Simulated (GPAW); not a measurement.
# Bands by layer and vacuum level of the (110) face of zinc-blende AlP (14-atom slab), part 3 of 3

How far below the vacuum do the levels of the (110) face of zinc-blende AlP (14-atom slab) lie, and where along the normal do they sit?

GPAW 26.7.0; DFT, PBEsol, PAW datasets of GPAW, plane waves, scalar-relativistic.

So far, gap on the k-mesh (eV): step 2 (relaxing the atoms) 0.937.

## (3) Layer-resolved bands, DOS and potential (continued)

A(k,E), middle over k along the path and E. Zero: valence-band maximum.

Ten even steps from '_' (0.03 eV⁻¹) to '@' (4.51 eV⁻¹), each cell a mean:
```
::::::::::::--==++==++++++======++++++++++**++==::--==++****++--::::::::::
::::::----==++--++++==--::::----::----==++======----==++**--::::----::::::
::::------==++**--::::--====--------::--++++==++**++==----====----------::
------==++==::..--::::::::--========++==::................::--++==--::::--
--====--............::::........::::::..__________....________..::--====--
::::......______................______________________________....__..::::
____..______________....__________________________________________....____
__________________________________________________________________________
__________________..::::....______________________________________________
______......::::==++==++++++++==--::::::::::......................________
..........::--====------====++**%%@@@@@@##****++====--------::::::........
::::::--======----::::::::--====**####%%##==--==++======--==++++--------::
####%%**====++========++++++==++--......--**==::::------------==********##
##**====++++------::::::..----..............====::::::--========**##%%####
::::::--====++==----------::..____..............====----====----::......::
__..------::....::::::....____..........::::::..__....____________________
----..........................::::........::--==::::....__________....::--
==========----::::....::------::::......::::--==****============++****++==
::::............::::::::......::::::::::::::......::==============::::::::
______________________________________________________........____________
__________________________________________________________________________
__________________________________________________________________________
```
Columns: k along the path (Å⁻¹) from 0 to 2.78 (not evenly spaced); rows upwards: E (eV) from -7.23 to 4.94.

Peaks of A(k,E) at the labelled points: for each region the eleven nearest the zero at most, each over 6 % of that point's highest, and the highest may be left out; weight and spread sum the levels within three half widths or 0.3 eV, so near peaks share levels. Peaks of the spectral function, the first 40 of 131 rows:

```tsv
point	weight on	E (eV)	A (1/eV)	weight near the peak	rms spread of levels (eV)
X	total	-2.99	4.921	3	0.166
X	total	-2.63	4.295	5	0.298
X	total	-2.09	6.528	6	0.245
X	total	-1.77	5.833	5	0.259
X	total	-1.27	5.272	4	0.224
X	total	-0.61	3.383	2	0.119
X	total	-0.41	3.209	2	0.119
X	total	0.93	2.571	1	0
X	total	1.41	2.667	1	0
X	total	2.05	2.852	2	0.224
X	total	2.73	5.161	3	0.125
X	top	-2.99	1.797	0.891	0.095
X	top	-2.03	1.197	1.145	0.232
X	top	-1.75	1.707	1.39	0.254
X	top	-1.29	2.026	1.5	0.209
X	top	-0.61	1.451	0.878	0.119
X	top	-0.41	1.317	0.878	0.119
X	top	0.93	0.955	0.376	0
X	top	1.41	1.064	0.427	0
X	top	2.05	0.508	0.366	0.217
X	top	2.75	1.406	0.782	0.123
X	top	3.29	1.519	0.959	0.183
X	middle	-2.61	3.017	2.801	0.236
X	middle	-2.27	4.219	3.831	0.219
X	middle	-2.13	4.269	3.71	0.226
X	middle	-1.15	1.387	0.659	0.102
X	middle	-0.39	0.576	0.244	0.107
X	middle	0.93	0.66	0.247	0
X	middle	1.41	0.538	0.146	0
X	middle	2.05	1.837	1.268	0.222
X	middle	2.73	2.371	1.436	0.126
X	middle	3.27	2.163	1.083	0.153
X	middle	3.65	1.091	1.445	0.284
Γ	total	-3.37	3.195	2	0.147
Γ	total	-3.07	3.766	3	0.204
Γ	total	-2.37	3.478	3	0.184
Γ	total	-1.95	6.753	5	0.219
Γ	total	-0.93	5.307	4	0.185
Γ	total	-0.13	8.066	5	0.121
Γ	total	1.63	2.712	2	0.198
```

From the valence-band maximum. Table of planar mean, electrostatic potential by z:

```tsv
z (Å)	planar mean, electrostatic potential (eV)
0.0	5.72
0.5	5.72
1.0	5.72
1.5	5.72
2.0	5.72
2.5	5.72
3.0	5.72
3.5	5.72
4.0	5.71
4.5	5.69
5.0	5.63
5.5	5.33
6.0	4.14
6.5	-0.0873
7.0	-6.19
7.5	-5.12
8.0	-2.04
8.5	-3.57
9.0	-10.2
9.5	-4.40
10.0	0.547
10.5	-3.00
11.0	-9.97
11.5	-3.44
12.0	0.451
12.5	-4.18
13.0	-9.84
13.5	-2.45
14.0	0.312
14.5	-5.35
15.0	-9.33
15.5	-1.48
16.0	0.179
16.5	-6.43
17.0	-9.26
17.5	-2.48
18.0	-2.66
18.5	-5.62
19.0	-5.41
19.5	1.27
20.0	4.56
20.5	5.44
21.0	5.65
21.5	5.70
22.0	5.71
22.5	5.72
23.0	5.72
23.5	5.72
24.0	5.72
24.5	5.72
25.0	5.72
25.5	5.72
```

The DOS has structure finer than the step of the table below, so its rows give means over 0.5 eV, whole bins alone (the curve runs from -12.6 to 4.47 eV). Peaks (eV: height): -9.33: 11.3, -4.93: 13.3, -3.03: 8.72, -1.83: 12.6, -1.33: 13.9, -0.33: 11.0, 3.37: 11.8.

The DOS by E, zero at the valence-band maximum; means over each step:

```tsv
E (eV)	DOS (states/eV/cell)
-12.0	0
-11.5	0.351
-11.0	2.02
-10.5	3.41
-10.0	5.88
-9.5	9.58
-9.0	6.42
-8.5	0.339
-8.0	0
-7.5	0
-7.0	0
-6.5	0
-6.0	0.0176
-5.5	1.39
-5.0	9.58
-4.5	6.96
-4.0	3.25
-3.5	3.78
-3.0	7.57
-2.5	7.44
-2.0	10.6
-1.5	10.5
-1.0	11.3
-0.5	8.72
0.0	2.90
0.5	0.00344
1.0	0.162
1.5	1.16
2.0	2.72
2.5	4.64
3.0	6.94
3.5	9.95
4.0	9.01
```

Electrostatic potential energy averaged over the atom's compensation charge by atom:

```tsv
atom	electrostatic potential energy averaged over the atom's compensation charge (eV)
P1	-113
Al2	-65
Al3	-65
P4	-114
Al5	-65
P6	-113
Al7	-65
P8	-113
Al9	-65
P10	-113
Al11	-65
P12	-114
Al13	-65
P14	-113
```

States with weight above 0.08 nearest the zero at X of the zone, within the window kept, -5.7 to 4.9 eV (levels that the program groups as degenerate share a row):

```tsv
E (eV)	weight, total	weight, top	weight, middle
-2.04	1.00	0.20	0.59
-1.79	1.00	0.29	0.41
-1.71	1.00	0.33	0.34
-1.39	1.00	0.45	0.09
-1.25	1.00	0.42	0.16
-1.11	1.00	0.30	0.40
-0.62	1.00	0.47	0.07
-0.38	1.00	0.41	0.18
0.94	1.00	0.38	0.25
1.41	1.00	0.43	0.15
```

States with weight above 0.08 nearest the zero at Γ of the zone, within the window kept, -5.7 to 4.9 eV (levels that the program groups as degenerate share a row):

```tsv
E (eV)	weight, total	weight, top	weight, middle
-1.27	1.00	0.33	0.35
-1.07	1.00	0.31	0.38
-0.92	1.00	0.35	0.31
-0.77	1.00	0.27	0.47
-0.36	1.00	0.34	0.33
-0.22	1.00	0.35	0.30
-0.13	1.00	0.25	0.50
-0.11	1.00	0.38	0.24
0.00	1.00	0.18	0.65
1.63	1.00	0.26	0.47
```

States with weight above 0.08 nearest the zero at Y of the zone, within the window kept, -5.7 to 4.9 eV (levels that the program groups as degenerate share a row):

```tsv
E (eV)	weight, total	weight, top	weight, middle
-1.12	1.00	0.21	0.58
-1.10	1.00	0.36	0.28
-0.98	1.00	0.34	0.33
-0.98	1.00	0.32	0.37
-0.94	1.00	0.27	0.46
-0.86	1.00	0.27	0.46
-0.74	1.00	0.40	0.21
-0.69	1.00	0.31	0.37
-0.47	1.00	0.40	0.19
-0.32	1.00	0.39	0.21
```

States with weight above 0.08 nearest the zero at S of the zone, within the window kept, -5.7 to 4.9 eV (levels that the program groups as degenerate share a row):

```tsv
E (eV)	weight, total	weight, top	weight, middle
-2.15	1.00	0.28	0.44
-1.88	1.00	0.37	0.26
-1.56	1.00	0.30	0.40
-1.31	1.00	0.27	0.46
-1.09	1.00	0.14	0.71
-1.00	1.00	0.32	0.37
-0.89	1.00	0.40	0.20
-0.41	1.00	0.37	0.26
-0.25	1.00	0.39	0.22
2.13	1.00	0.39	0.22
```

The largest force component on a free atom is 0.022 eV/Å, so the atoms are at rest for these settings too.

## (4) Outcome

* ionisation potential: 5.72 eV
* electron affinity (Kohn–Sham): 4.78 eV

In words: The valence top of the (110) face of zinc-blende AlP (14-atom slab) lies 5.72 eV below the vacuum and the lowest empty level 4.78 eV. The gap on the path is indirect, from Γ to X. No level with weight over 0.3 between −3.0 and 3.0 eV at the labelled points has over 36 % of its weight in the top region and under 6 % in the middle, the test used here for a surface state; levels near these limits can still be surface states of a thicker slab. The slab's own atoms span 12.0 Å, so bulk bands appear as a few quantum-well levels, and states of the two faces can mix. The affinity uses the Kohn–Sham gap, which is too small, so the true affinity is lower and the true ionisation potential usually higher.

Wall times of the underlying runs (GPAW, PBEsol, AlP, 14 atoms, cutoff 420 eV), all on 4 MPI ranks of Arm Neoverse V1, shared host:

| run | k-mesh | wall time |
| --- | --- | --- |
| relaxation | 6×4×1 | 12 min |
| SCF and bands | 8×6×1 | 4.9 min |

[Logs are printed without paths, hosts, clocks, repeated set-up lines and the standing remarks that a program may print on its own settings, such as how far it seeks lower states.]

[Hosts, paths, dates, database ids (printed as entryN), source tags and the programs' standing remarks are cut or masked in the printed files.]

[Maps of the electrostatic potential energy from the unnamed code leave out the sawtooth potential of an applied field or a dipole correction, so their vacuum need not be flat; work functions include it.]
